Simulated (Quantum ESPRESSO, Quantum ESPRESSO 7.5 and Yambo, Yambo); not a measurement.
## A GW chain in Yambo: WO2 (2H monolayer)

Wanted: ground state, empty states, screening and self-energy for WO2 (2H monolayer).

Method: PBE and many-body steps on it, plane waves, in Quantum ESPRESSO 7.5 and Yambo 5.3.0.

Report form: the programs' logs are mostly left out.

### 1. The structure

The cell holds 3 atoms: 1 W and 2 O. Cell: a = 2.834 Å, b = 2.834 Å, c = 15.000 Å, α = 90.0°, β = 90.0°, γ = 120.0°. Vacuum lies along c.

The structure was relaxed with PBE. The runs that relaxed it are not among those shown. Spin-orbit coupling is left out unless a step names it.

### 2. Ground state

This step: Quantum ESPRESSO 7.5; DFT, PBE, plane waves, norm-conserving pseudopotentials.

The ground-state density comes first.

File pw.in:

```
&control
  calculation = 'scf'
  prefix = 'x'
  outdir = 'o'
  pseudo_dir = 'pseudo'
/
&system
  ibrav = 0
  nat = 3
  ntyp = 2
  ecutwfc = 72.0
  nbnd = 18
  force_symmorphic = .true.
/
&electrons
  conv_thr = 1e-10
  electron_maxstep = 80
  mixing_beta = 0.5
/
ATOMIC_SPECIES
  W 183.84 W.upf
  O 15.999 O.upf
CELL_PARAMETERS angstrom
  2.8338683982 -0.0000000000 0.0000000000
  -1.4169341991 2.4542020238 0.0000000000
  0.0000000000 0.0000000000 15.0000000000
ATOMIC_POSITIONS crystal
  W 0.3333333333 0.6666666667 0.5000000000
  O 0.6666666667 0.3333333333 0.5822991470
  O 0.6666666667 0.3333333333 0.4177008530
K_POINTS automatic
  12 12 1 0 0 0
```

Run with:

```bash
> OMP_NUM_THREADS=1 mpirun -n 4 pw.x -nk 4 -in pw.in > pw.out
```

Wall time 11 s (4 MPI ranks of Arm Neoverse V2, shared host); peak memory 0.38 GiB.

Numbers from this step:

```yaml
total_energy: -2965.4751 eV
gap: 1.366 eV
k_of_the_valence_top: 0, 0, 0
k_of_the_conduction_bottom: 0.3333, 0.3333, 0
least_direct_gap: 1.896 eV
```

The gap is indirect, with the least direct gap 0.53 eV higher.

### 3. Bands along the symmetry lines

The cheap functional maps the bands first; the places of the edges decide which points the dearer methods must see.

File pw.in:

```
&control
  calculation = 'bands'
  prefix = 'x'
  outdir = 'o'
  pseudo_dir = 'pseudo'
/
&system
  ibrav = 0
  nat = 3
  ntyp = 2
  ecutwfc = 72.0
  nbnd = 19
  force_symmorphic = .true.
/
&electrons
  conv_thr = 1e-9
  electron_maxstep = 80
  diago_full_acc = .true.
  diago_thr_init = 5e-6
/
ATOMIC_SPECIES
  W 183.84 W.upf
  O 15.999 O.upf
CELL_PARAMETERS angstrom
  2.8338683982 -0.0000000000 0.0000000000
  -1.4169341991 2.4542020238 0.0000000000
  0.0000000000 0.0000000000 15.0000000000
ATOMIC_POSITIONS crystal
  W 0.3333333333 0.6666666667 0.5000000000
  O 0.6666666667 0.3333333333 0.5822991470
  O 0.6666666667 0.3333333333 0.4177008530
K_POINTS crystal
  25
  0.00000000 0.00000000 0.00000000 1
  0.06250000 0.00000000 0.00000000 1
  0.12500000 0.00000000 0.00000000 1
  0.18750000 0.00000000 0.00000000 1
  0.25000000 0.00000000 0.00000000 1
  0.31250000 0.00000000 0.00000000 1
  0.37500000 0.00000000 0.00000000 1
  0.43750000 0.00000000 0.00000000 1
  0.50000000 0.00000000 0.00000000 1
  0.47916667 0.04166667 0.00000000 1
  0.45833333 0.08333333 0.00000000 1
  0.43750000 0.12500000 0.00000000 1
  0.41666666 0.16666666 0.00000000 1
  0.39583333 0.20833333 0.00000000 1
  0.37500000 0.25000000 0.00000000 1
  0.35416666 0.29166666 0.00000000 1
  0.33333333 0.33333333 0.00000000 1
  0.29166666 0.29166666 0.00000000 1
  0.25000000 0.25000000 0.00000000 1
  0.20833333 0.20833333 0.00000000 1
  0.16666666 0.16666666 0.00000000 1
  0.12500000 0.12500000 0.00000000 1
  0.08333333 0.08333333 0.00000000 1
  0.04166667 0.04166667 0.00000000 1
  0.00000000 0.00000000 0.00000000 1
```

The job ended after 5 s (4 MPI ranks; peak memory 0.3 GiB; 19 s of CPU time).

This step gave:

* gap: 1.366 eV
* k of the valence top: 0, 0, 0
* k of the conduction bottom: 0.3333, 0.3333, 0
* least direct gap: 1.896 eV

The gap is 1.366 eV, as in the run before at this level.

Electronic bands along the path, in eV, zero at the top of the highest filled band:

| point | band 10 | band 11 | band 12 | band 13 | band 14 | band 15 | band 16 | band 17 |
| --- | --- | --- | --- | --- | --- | --- | --- | --- |
| Γ | -4.52 | -4.52 | -3.53 | 0.00 | 1.90 | 1.90 | 2.85 | 2.92 |
| halfway | -5.40 | -4.94 | -3.27 | -1.58 | 2.36 | 2.72 | 2.87 | 4.16 |
| M | -6.09 | -4.04 | -3.53 | -1.45 | 3.18 | 3.64 | 3.65 | 5.14 |
| halfway | -5.10 | -4.56 | -3.59 | -1.72 | 2.25 | 3.98 | 4.21 | 5.07 |
| K | -5.73 | -4.45 | -3.89 | -1.60 | 1.37 | 4.38 | 4.52 | 5.04 |
| halfway | -5.34 | -4.76 | -3.18 | -1.91 | 2.44 | 3.00 | 3.01 | 4.39 |
| Γ | -4.52 | -4.52 | -3.53 | 0.00 | 1.90 | 1.90 | 2.85 | 2.92 |

### 4. Empty states on the mesh, 9×9×1 mesh, 84 bands

The sums over transitions need many empty states on a uniform mesh; this step solves for them.

File pw.in:

```
&control
  calculation = 'nscf'
  prefix = 'x'
  outdir = 'o'
  pseudo_dir = 'pseudo'
/
&system
  ibrav = 0
  nat = 3
  ntyp = 2
  ecutwfc = 72.0
  nbnd = 84
  force_symmorphic = .true.
/
&electrons
  conv_thr = 1e-9
  electron_maxstep = 80
  diago_full_acc = .true.
  diago_thr_init = 5e-6
/
ATOMIC_SPECIES
  W 183.84 W.upf
  O 15.999 O.upf
CELL_PARAMETERS angstrom
  2.8338683982 -0.0000000000 0.0000000000
  -1.4169341991 2.4542020238 0.0000000000
  0.0000000000 0.0000000000 15.0000000000
ATOMIC_POSITIONS crystal
  W 0.3333333333 0.6666666667 0.5000000000
  O 0.6666666667 0.3333333333 0.5822991470
  O 0.6666666667 0.3333333333 0.4177008530
K_POINTS automatic
  9 9 1 0 0 0
```

The job ended after 15 s (4 MPI ranks; peak memory 0.46 GiB).

Numbers from this step:

```
gap                                                           : 1.366 eV
k of the valence top                                          : 0, 0, 0
k of the conduction bottom                                    : 0.3333, 0.3333, 0
least direct gap                                              : 1.896 eV
k points computed                                             : 12
lowest point of the top converged band, above the valence top : 41.47 eV
```

On this mesh the gap is 1.366 eV.

### 5. Conversion and set-up

This step: Yambo 5.3.0; conversion and set-up on PBE, plane waves, norm-conserving pseudopotentials.

The states are converted to the many-body program's format and the q mesh is built.

Run with:

```bash
> (cd o/x.save; p2y > p2y.log; mv SAVE ../..); yambo > setup.log
```

### 6. Screening and self-energy, 9×9×1 mesh, 84 bands, screening to 142.9 eV

G0W0 replaces the xc potential by the self-energy, built once from these orbitals. Only a window of levels is corrected, while the sums run over the empty bands that the input names.

This step: G0W0 on PBE, plane waves, norm-conserving pseudopotentials.

File gw1.in:

```
HF_and_locXC
gw0
dyson
ppa
em1d
rim_cut
rim_w
RandQpts= 3000000
RandGvec= 100 RL
CUTGeo= "slab z"
RandGvecW= 9 RL
EXXRLvcs= 72 Ry
VXCRLvcs= 288 Ry
Chimod= "HARTREE"
% BndsRnXp
 1 | 84 |
%
NGsBlkXp= 10.5 Ry
% LongDrXp
 1 | 1 | 0 |
%
% GbndRnge
 1 | 84 |
%
DysSolver= "n"
ExtendOut
PPAPntXp= 27.21138 eV
% QPkrange
 1 | 12 | 12 | 18 |
%
```

Run with:

```bash
> OMP_NUM_THREADS=1 mpirun -n 4 yambo -F gw1.in -J gw1 -C gw1 > gw1.log
```

Numbers from this step:

- G0W0 gap on the mesh: 2.699 eV
- starting gap on the mesh: 1.366 eV
- k of the valence top: 0, 0, 0
- k of the conduction bottom: 0.3333, 0.3333, 0
- least direct G0W0 gap on the computed points: 3.362 eV
- Z at the valence top: 0.7783
- Z at the conduction bottom: 0.7861

The gap on the mesh goes from 1.37 eV to 2.70 eV, a correction of +1.33 eV.

Limits: finite bands, cutoff and mesh; no spin-orbit coupling. v1 is the top filled band, c1 the lowest empty one. Levels before and after the correction, in eV, zero at the valence-band top of each column:

|  | conduction bottom | valence top |
| --- | --- | --- |
| Kohn-Sham | 1.37 | 0.00 |
| G0W0 | 2.70 | 0.00 |

|  | level | energy (eV) |
| --- | --- | --- |
| Kohn-Sham | Γ v2 | -3.532 |
| Kohn-Sham | Γ v1 | 0.000 |
| Kohn-Sham | Γ c1-c2 | 1.896 |
| Kohn-Sham | Γ c3 | 2.853 |
| Kohn-Sham | Γ c4 | 2.924 |
| Kohn-Sham | (0.333 0.333 0) v2 | -3.894 |
| Kohn-Sham | (0.333 0.333 0) v1 | -1.597 |
| Kohn-Sham | (0.333 0.333 0) c1 | 1.366 |
| Kohn-Sham | (0.333 0.333 0) c2 | 4.377 |
| Kohn-Sham | (0.333 0.333 0) c3 | 4.523 |
| Kohn-Sham | (0.333 0.333 0) c4 | 5.037 |
| G0W0 | Γ v2 | -3.984 |
| G0W0 | Γ v1 | 0.000 |
| G0W0 | Γ c1-c2 | 3.362 |
| G0W0 | Γ c3 | 3.746 |
| G0W0 | Γ c4 | 4.483 |
| G0W0 | (0.333 0.333 0) v2 | -4.298 |
| G0W0 | (0.333 0.333 0) v1 | -1.656 |
| G0W0 | (0.333 0.333 0) c1 | 2.699 |
| G0W0 | (0.333 0.333 0) c2 | 5.985 |
| G0W0 | (0.333 0.333 0) c3 | 6.102 |
| G0W0 | (0.333 0.333 0) c4 | 6.776 |

### 7. Where the time went

Times are wall times on the hardware named with each run, good to a factor of about two.

| step | time | memory (GiB) |
| --- | --- | --- |
| ground state | 11 s | 0.38 |
| bands along the symmetry lines | 5 s | 0.3 |
| empty states on the mesh | 15 s | 0.46 |

### 8. Summary of results

```
PBE gap              : 1.37 eV, indirect
G0W0 gap on the mesh : 2.70 eV
GW settings          : 9×9×1 mesh, 84 bands, screening to 142.9 eV, Godby-Needs plasmon pole
known limits         : not at the basis limit; no spin-orbit coupling
```

What this shows: G0W0 moves the gap on the mesh from 1.37 eV to 2.70 eV (+1.33 eV), with Z of 0.78 and 0.79 at the edges. The dearest step here is «screening and self-energy». Bands and cutoff are finite, so the gap is not at the basis limit. The miss can reach some tenths of an eV and take either sign; the mesh is an error of its own. The many-body steps are scalar-relativistic: spin-orbit coupling is not in them.

[Paths, hosts, dates, memory and timing lines, banners, echoed tables and standing remarks are left out of the program output.]

[Logs are printed without paths, hosts, clocks, repeated set-up lines and the standing remarks that a program may print on its own settings, such as how far it seeks lower states.]

[Runs of the session that timed out or met a known fault of the program may be left out.]

[Hosts, paths, dates, database ids (printed as entryN), source tags and the programs' standing remarks are cut or masked in the printed files.]
